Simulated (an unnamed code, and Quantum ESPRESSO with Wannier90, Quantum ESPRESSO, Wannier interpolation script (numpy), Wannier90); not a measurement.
**free-standing triangular Ru monolayer, spacing 3.288 A in the unnamed code and in Quantum ESPRESSO with Wannier90**

Aim: run one cell of free-standing triangular Ru monolayer, spacing 3.288 A through two programs and see how far the Hall conductivities agree.

Main program and level: unnamed code, and Quantum ESPRESSO with Wannier90; PBE, plane waves, spinors with spin–orbit coupling; Wannier interpolation.

This is a report of a sequence of runs, with most program output left out.

## 1. Starting point

The cell holds 1 atom: 1 Ru. Its edges and angles: a = 3.288 Å, b = 3.288 Å, c = 14.000 Å, α = 90.0°, β = 90.0°, γ = 120.0°. model lattice. Vacuum lies along c.

Structure file:

```cif
data_structure
_symmetry_space_group_name_H-M 'P 1'
_symmetry_Int_Tables_number 1
_cell_length_a 3.2880
_cell_length_b 3.2880
_cell_length_c 14.0000
_cell_angle_alpha 90.000
_cell_angle_beta 90.000
_cell_angle_gamma 120.000
_cell_volume 131.08
loop_
_atom_site_label
_atom_site_type_symbol
_atom_site_fract_x
_atom_site_fract_y
_atom_site_fract_z
_atom_site_occupancy
Ru1 Ru 0.00000 0.00000 0.50000 1
```

 

## 2. The state with spin–orbit coupling, the unnamed code

Anomalous and spin Hall currents need spin–orbit coupling here, so the states are spinors from the start. The run fixes the density and the energy scale for the windows of the Wannier step. With the coupling on, the direction of the moments lowers the symmetry and decides which components may be finite. A path through the zone is solved too, as a test for the model.

Starting order: parallel moments, majority spin along (0.00, 0.00, 1.00).

input.yaml reads:

```yaml
crystal:
  lattice:
    - [3.288, 0.0, 0.0]
    - [-1.644, 2.847492, 0.0]
    - [0.0, 0.0, 14.0]
  atoms:
    - { symbol: Ru, position: [0.0, 0.0, 0.5], spin: 1.5, spin_axis: [0.0, 0.0, 1.0] }
kpoints:
  mp_grid: { grid: [9, 9, 1] }
  band_path:
    path:
      - [0.0, 0.0, 0.0]
      - [0.4999999689, 4.15e-08, 0.0]
      - [0.3333333126, 0.3333333955, 0.0]
      - [0.0, 0.0, 0.0]
    npoints: 15
scf:
  occupations: { method: fermi_dirac, width: 0.05 }
  n_extra_bands: 12
  max_iter: 120
hamiltonian:
  xc: pbe
  pseudopotentials: { kind: nc_fr }
magnetization:
  noncollinear: true
  spin_orbit: true
basis:
  ecutwfc: 910.0
output:
  write_bands: true
  eigenvalues: true
checkpoint:
  write: ck
```

The run is started by

```
$ dft run input.yaml --threads 2 --pin off --max-ram 6144MiB --backend cpu --events-out ev --progress --plain --runs-dir out
```

Wall time 39 s (2 threads of Arm Neoverse V2, shared host); peak memory 0.88 GiB.

Numbers from this step:

| Property | Result |
| --- | --- |
| Fermi energy | -1.442 eV |
| magnetization | 2.887 μB |

The run ends ferromagnetic, in the typed pattern.

The cutoff lies under the one recommended for these potentials, to save time; total energies need not be converged at it.

## 3. Wannier functions

Hall sums need up to millions of k-points, far too many to solve directly. Wannier functions carry the Hamiltonian from a coarse mesh to any point. States in the frozen window are kept exactly on the mesh, and the wide outer window gives the s and p orbitals states to project on.

Trial orbitals: Ru 5s, Ru 5p and Ru 4d (18 spinor functions). The windows are counted from the Fermi energy of the run before: outer to 38.0 eV above it, frozen to 3.0 eV.

input.yaml, the sections that differ from step 2:

```yaml
kpoints:
  mp_grid: { grid: [9, 9, 1] }
checkpoint:
  read: ck
  post_process_only: true
output:
  wannier:
    kmesh: [5, 5, 1]
    projections:
      - { species: Ru, l: s, shell: 5 }
      - { species: Ru, l: p, shell: 5 }
      - { species: Ru, l: d, shell: 4 }
    seedname: w
    disentanglement:
      window: [-5.33, 36.56]
      frozen_window: [-5.33, 1.56]
      conv_tol: 1.0e-07
      mix: 1.0
    minimise: true
    conv_tol: 1.0e-05
    max_iter: 1500
    write_tb: true
    ahc: { kmesh: [15, 15, 1], sigma_tolerance_s_per_cm: 50.0 }
# crystal, scf, hamiltonian, magnetization, basis: as in step 2
```

Elapsed: 4 min, on 2 threads; peak memory 2.1 GiB; 8 min of CPU time.

Read from the output:

```yaml
gauge_invariant_spread: 18.20 Å²
total_spread: 23.31 Å²
line_searches_of_the_spread: 61
subspace_iterations: 55
mean_miss_of_frozen_states_between_mesh_points: 0.03739 eV
```

## 4. Sums over the zone

The Berry curvature peaks sharply where spin–orbit coupling splits states near the Fermi energy, so the sum is repeated on finer meshes, and a temperature smooths the occupation step.

A script picks the subspace from the projections, lowers the spread by a short descent, and takes spin and orbital operators from the orthonormalised projections. Pairs of states closer than 0.02 eV are damped in the spin and orbital sums (the key broadening serves the optics alone). Meshes are rounded to multiples of the Wannier mesh, and the results are averaged over the point group, which imposes its zeros and equalities. The tops of the windows are set anew from the energies on the Wannier mesh. The cell holds 14.0 Å along the normal, vacuum included. Logs give S/cm of that cell; tables and results give the sheet's conductance, and components with a current or field along the normal have no meaning. The axis is that of the majority spin, which the programs print as a positive magnetization.

berry.in reads:

```
seed = w
model = projections
fermi_energy = -1.44237
temperature = 200
threads = 2
electrons = 8
moments = -0.000 -0.000 2.204
meshes = 55 55 1  125 125 1  185 185 1
reduce_mesh = true
outer_window = -5.33 36.55
frozen_window = -5.33 1.56
subspace_iterations = 15
spread_steps = 150
start = atomic
broadening = 0.1
plane = -0.5 -0.5 -0.0  1 0 0  0 1 0
plane_points = 61
node_window = 0.2
node_mesh = 14
tight_binding_limit = true
bands_file = bands.tsv
path = 0 0 0  0.49999997 4.15e-08 0  0.33333331 0.3333334 0  0 0 0
check_window = 1.5
```

The run is started by

```
$ python berry.py berry.in
```

It took 8.4 s on 2 threads; peak memory 0.41 GiB; 11 s of CPU time.

The model follows the run's bands within 1.5 eV of the Fermi energy to 25 meV r.m.s. and 245 meV at worst, inside the 50 and 400 meV that were set as limits.

On the meshes from coarse to fine the Hall conductance at 200 K reads -1.045, -1.040 and -1.053 e²/h. The last step changes it by about 1 %, so at the Fermi energy the sum has settled for this model.

On the meshes from coarse to fine the spin Hall component z:xy at 200 K reads -0.300, -0.300 and -0.301 (hbar/e) e²/h. The last step changes it by under 1 %, so at the Fermi energy the sum has settled for this model.

T = 200 K, mesh [185, 185, 1]. Table of anomalous Hall conductivity, xy by shift of the Fermi energy, zero at the neutral filling:

shift of the Fermi energy (eV), anomalous Hall conductivity, xy (e²/h) and a bar from the least value:
```
    -1.50      -1.27 #############
    -1.40      -1.53 ###########
    -1.35      -1.16 #############
    -1.25      -0.69 ###############
    -1.20      -0.56 ################
    -1.10      -0.76 ###############
    -1.00      -1.21 #############
    -0.95      -1.54 ###########
    -0.85      -2.56 #######
    -0.75      -3.95 
    -0.70      -3.35 ###
    -0.60      -1.45 ############
    -0.55      -0.39 #################
    -0.45      -0.67 ################
    -0.35      -1.25 #############
    -0.30      -1.29 #############
    -0.20      -1.64 ###########
    -0.10      -1.29 #############
    -0.05      -1.19 #############
     0.00      -1.05 ##############
     0.05      -0.88 ###############
     0.10      -0.67 ################
     0.20      -0.45 #################
     0.30      -0.45 #################
     0.35      -0.88 ###############
     0.45      -0.33 #################
     0.55       0.54 #####################
     0.60       0.93 #######################
     0.70       2.38 ##############################
     0.75       1.22 #########################
     0.85       0.24 ####################
     0.95       0.26 ####################
     1.00       0.32 ####################
     1.10       0.52 #####################
     1.20       0.91 #######################
     1.25       1.24 #########################
     1.35       1.71 ###########################
     1.40       1.45 ##########################
     1.50       0.84 #######################
```

T = 200 K, mesh [185, 185, 1]. Spin Hall conductivity, z:xy against shift of the Fermi energy, zero at the neutral filling:

```tsv
shift of the Fermi energy (eV)	spin Hall conductivity, z:xy ((hbar/e) e²/h)
-1.50	-0.115
-1.40	0.065
-1.30	0.253
-1.20	0.097
-1.10	0.136
-1.00	0.219
-0.90	0.271
-0.80	-0.163
-0.65	-0.033
-0.55	-0.128
-0.45	0.126
-0.35	-0.012
-0.25	-0.423
-0.15	-0.434
-0.05	-0.348
0.00	-0.301
0.05	-0.211
0.15	-0.065
0.25	0.044
0.35	0.086
0.45	0.166
0.55	0.349
0.65	0.963
0.80	0.32
0.90	0.185
1.00	0.227
1.10	0.317
1.20	0.508
1.30	0.845
1.40	0.77
1.50	0.471
```

## 5. SCF on spinors, Quantum ESPRESSO

The second program starts from the same cell and the same pattern of moments (typed as fractions of the valence charge, somewhat larger).

Starting order: parallel moments, majority spin along (0.00, 0.00, 1.00).

scf.in reads:

```
&control
  calculation = 'scf', prefix = 'w', outdir = './tmp', pseudo_dir = './pseudo'
/
&system
  ibrav = 0, nat = 1, ntyp = 1
  ecutwfc = 85
  occupations = 'smearing', smearing = 'mp', degauss = 0.009996
  nbnd = 29
  noncolin = .true., lspinorb = .true.
  starting_magnetization(1) = 0.141, angle1(1) = 0.0000, angle2(1) = 0.0000
/
&electrons
  conv_thr = 1e-09, mixing_beta = 0.4, mixing_mode = 'plain', electron_maxstep = 100
/
CELL_PARAMETERS angstrom
 3.28800000 0.00000000 0.00000000
 -1.64400000 2.84749200 0.00000000
 0.00000000 0.00000000 14.00000000
ATOMIC_SPECIES
 Ru 1.0 Ru.upf
ATOMIC_POSITIONS crystal
 Ru 0.00000000 0.00000000 0.50000000
K_POINTS automatic
 7 7 1 0 0 0
```

The run is started by

```
$ OMP_NUM_THREADS=1 mpirun -n 2 pw.x -nk 2 -in scf.in > scf.out
```

Numbers from this step:

| Quantity | Value |
| --- | --- |
| Fermi energy | -1.474 eV |
| magnetization | 0, 0, 2.75 μB |
| absolute magnetization | 2.81 μB |

The run ends ferromagnetic, in the typed pattern.

## 6. States on the Wannier mesh

This interface needs every point of a uniform mesh, without symmetry, and many empty states for the outer window.

nscf.in reads:

```
&control
  calculation = 'nscf', prefix = 'w', outdir = './tmp', pseudo_dir = './pseudo', verbosity = 'low'
/
&system
  ibrav = 0, nat = 1, ntyp = 1
  ecutwfc = 85
  occupations = 'smearing', smearing = 'mp', degauss = 0.009996
  nbnd = 89
  noncolin = .true., lspinorb = .true.
  starting_magnetization(1) = 0.141, angle1(1) = 0.0000, angle2(1) = 0.0000
  nosym = .true., noinv = .true.
/
&electrons
  conv_thr = 1e-09, mixing_beta = 0.4, mixing_mode = 'plain', electron_maxstep = 100, diago_full_acc = .true.
/
CELL_PARAMETERS angstrom
 3.28800000 0.00000000 0.00000000
 -1.64400000 2.84749200 0.00000000
 0.00000000 0.00000000 14.00000000
ATOMIC_SPECIES
 Ru 1.0 Ru.upf
ATOMIC_POSITIONS crystal
 Ru 0.00000000 0.00000000 0.50000000
K_POINTS crystal
25
 0.0000000000 0.0000000000 0.0000000000 0.04000000
 0.0000000000 0.2000000000 0.0000000000 0.04000000
 0.0000000000 0.4000000000 0.0000000000 0.04000000
 ... (the rest of the uniform mesh)
```

The run is started by

```
$ OMP_NUM_THREADS=1 mpirun -n 2 pw.x -nk 2 -in nscf.in > nscf.out
```

## 7. The interface to Wannier90

Overlaps between neighbouring points give spreads and the position operator; the spin matrices serve the spin current.

pw2wan.in reads:

```
&inputpp
  outdir = './tmp', prefix = 'w', seedname = 'w'
  write_mmn = .true., write_amn = .true., write_spn = .true., spn_formatted = .true.
/
```

The run is started by

```
$ OMP_NUM_THREADS=1 mpirun -n 2 pw2wannier90.x -in pw2wan.in > pw2wannier90.out
```

## 8. Wannier90

The subspace is chosen for smoothness across the zone with the frozen states kept; with no localisation steps the functions are the projections of the trial orbitals on that subspace.

w.win reads:

```
num_wann = 18
num_bands = 81
exclude_bands = 1-8
dis_win_max = 22.73
dis_froz_max = 1.53
dis_num_iter = 100
dis_conv_tol = 1e-7
dis_mix_ratio = 0.8
num_iter = 0
conv_tol = 1e-6
conv_window = 4
num_print_cycles = 50
guiding_centres = true
spinors = true
spn_formatted = true
write_u_matrices = true
begin projections
f=0.000000,0.000000,0.500000:s;p;d
end projections
begin unit_cell_cart
ang
 3.28800000 0.00000000 0.00000000
 -1.64400000 2.84749200 0.00000000
 0.00000000 0.00000000 14.00000000
end unit_cell_cart
begin atoms_frac
Ru 0.00000000 0.00000000 0.50000000
end atoms_frac
mp_grid = 5 5 1
begin kpoints
 0.0000000000 0.0000000000 0.0000000000
 0.0000000000 0.2000000000 0.0000000000
 0.0000000000 0.4000000000 0.0000000000
 ... (the rest of the uniform mesh)
end kpoints
```

The run is started by

```
$ OMP_NUM_THREADS=1 mpirun -n 2 wannier90.x w > wannier90.out
```

Numbers from this step:

```yaml
gauge_invariant_spread: 19.46 Å²
diagonal_spread: 9.40e-5 Å²
off_diagonal_spread: 12.56 Å²
total_spread: 32.01 Å²
```

Interpolated by postw90 (geninterp) along a path through the zone, the model misses the run's bands near the Fermi energy by 15 meV r.m.s. (160 meV at most).

## 9. Berry-phase sums

The same sums are made on Wannier90's model.

A script takes Wannier90's subspace and gauge as they are, with no iterations of its own, and reads the exact spin matrices. Pairs of states closer than 0.02 eV are damped in the spin and orbital sums (the key broadening serves the optics alone). Meshes are rounded to multiples of the Wannier mesh, and the results are averaged over the point group, which imposes its zeros and equalities. The key l_leaves_out drops the listed p shells from the orbital operator. The cell holds 14.0 Å along the normal, vacuum included. Logs give S/cm of that cell; tables and results give the sheet's conductance, and components with a current or field along the normal have no meaning. The axis is that of the majority spin, which the programs print as a positive magnetization.

berry.in reads:

```
seed = w
model = wannier90
reduce_mesh = true
fermi_energy = -1.47442
temperature = 200
threads = 2
electrons = 8
moments = -0.000 -0.000 2.623
meshes = 55 55 1  125 125 1  185 185 1
outer_window = -5.19 22.73
frozen_window = -5.19 1.53
l_leaves_out = 2  # p shells of the metals
broadening = 0.2
plane = -0.5 -0.5 -0.0  1 0 0  0 1 0
plane_points = 61
node_window = 0.2
node_mesh = 14
```

The run is started by

```
$ python berry.py berry.in
```

The job ended after 3.8 s (2 threads; peak memory 0.16 GiB; 5.9 s of CPU time).

Counting electrons on the dense mesh moves the Fermi energy by +80 meV from the typed one; the mesh and smearing of the self-consistent run and the miss of the model all enter. All sums of the script use the moved value.

The model follows the run's bands within 1.5 eV of the Fermi energy to 15 meV r.m.s. and 160 meV at worst, inside the 50 and 400 meV that were set as limits.

On the meshes from coarse to fine the Hall conductance at 200 K reads -1.082, -1.082 and -1.083 e²/h. The last step changes it by under 1 %, so at the Fermi energy the sum has settled for this model.

On the meshes from coarse to fine the spin Hall component z:xy at 200 K reads -0.283, -0.282 and -0.283 (hbar/e) e²/h. The last step changes it by under 1 %, so at the Fermi energy the sum has settled for this model.

## 10. Side by side

Potentials: norm-conserving in the unnamed code, norm-conserving in Quantum ESPRESSO (the same PseudoDojo files). Cutoffs 910 and 1156.5 eV, self-consistent meshes 9×9×1 and 7×7×1, smearing 0.05 and 0.136 eV.

```tsv
quantity	unnamed code	Quantum ESPRESSO
Hall conductivity, xy (e²/h)	-1.053	-1.083
spin Hall conductivity ((hbar/e) e²/h)	-0.301	-0.283
miss along the path near the Fermi energy, r.m.s. (eV)	0.02453	0.0153
```

The runs together. Anomalous Hall conductivity against shift of the Fermi energy, zero at the neutral filling:

```tsv
shift of the Fermi energy (eV)	unnamed code (e²/h)	Quantum ESPRESSO (e²/h)
-1.50	-1.27	-1.30
-1.35	-1.16	-0.822
-1.20	-0.555	-0.376
-1.05	-0.953	-0.757
-0.95	-1.54	-1.25
-0.80	-3.41	-3.48
-0.65	-2.28	-2.77
-0.50	0.239	0.465
-0.35	-1.25	-1.39
-0.20	-1.64	-1.84
-0.05	-1.19	-1.23
0.00	-1.05	-1.08
0.05	-0.875	-0.851
0.20	-0.45	-0.389
0.35	-0.88	-0.754
0.50	0.232	-0.852
0.65	1.85	2.25
0.80	0.488	0.481
0.95	0.264	0.255
1.05	0.403	0.409
1.20	0.913	0.956
1.35	1.71	1.76
1.50	0.838	0.819
```

## 11. By hand

The log gives -299.6 S/cm for a cell 14.00 Å high. A sheet's conductance is that value times the height: -299.6 S/cm × 14.00×10⁻⁸ cm = -4.195×10⁻⁵ S. One quantum is e²/h = 3.874×10⁻⁵ S, so the sheet carries -1.083 e²/h, whatever the vacuum.

## 12. Results

```yaml
hall_conductivity_xy_dft: -1.053 e²/h
hall_conductivity_xy_quantum_espresso: -1.083 e²/h
spin_hall_conductivity_dft: -0.301 (hbar/e) e²/h
spin_hall_conductivity_quantum_espresso: -0.283 (hbar/e) e²/h
```

The Hall conductivities, -1.05 and -1.08, differ by 2.8 % of the larger. The spin Hall conductivities, -0.301 and -0.283, differ by 6.0 % of the larger. A shift of the Fermi energy by ±0.1 eV moves the largest component of the unnamed-code model between -1.29 and -0.667 e²/h, so doping, disorder or another functional can change it much. Leaving out the off-diagonal position elements (the tight-binding limit) moves the Hall vector by 0.49 %. Over the scan the two curves (xy) lie furthest apart at a shift of 0.50 eV (0.232 against -0.852), which is 26 % of the larger curve's peak. Both models are summed by one script on like meshes, so this tests the states and the Wannier functions, not the sum. The spin operators differ too: projected for the unnamed code, exact for Quantum ESPRESSO. The self-consistent runs give net moments of 2.89 and 2.75 μB a cell. In the results only the spin Hall component with the spin along the moments is given; where spin–orbit splittings are small, it also hangs on the damping of close pairs (0.02 eV here). Only the intrinsic part is computed; wherever there are carriers, scattering adds side-jump and skew parts of either sign. The typed magnetic state was kept; it was not shown to be the lowest, and a real sample may order otherwise. The atoms were not relaxed.

[Logs and program files are shortened in this print: banners, set-up blocks, solver, clock and traceback lines can be left out without a mark of their own.]

[Logs are printed without paths, hosts, clocks, repeated set-up lines and the standing remarks that a program may print on its own settings, such as how far it seeks lower states.]

[Hosts, paths, dates, database ids (printed as entryN), source tags and the programs' standing remarks are cut or masked in the printed files.]

[Where a cell is said to come from a database of computed structures, the database is the Materials Project.]

[Lattice constants of own cells that a recipe calls measured were typed without a cited source.]

[This study's Quantum ESPRESSO runs used version 7.5.]
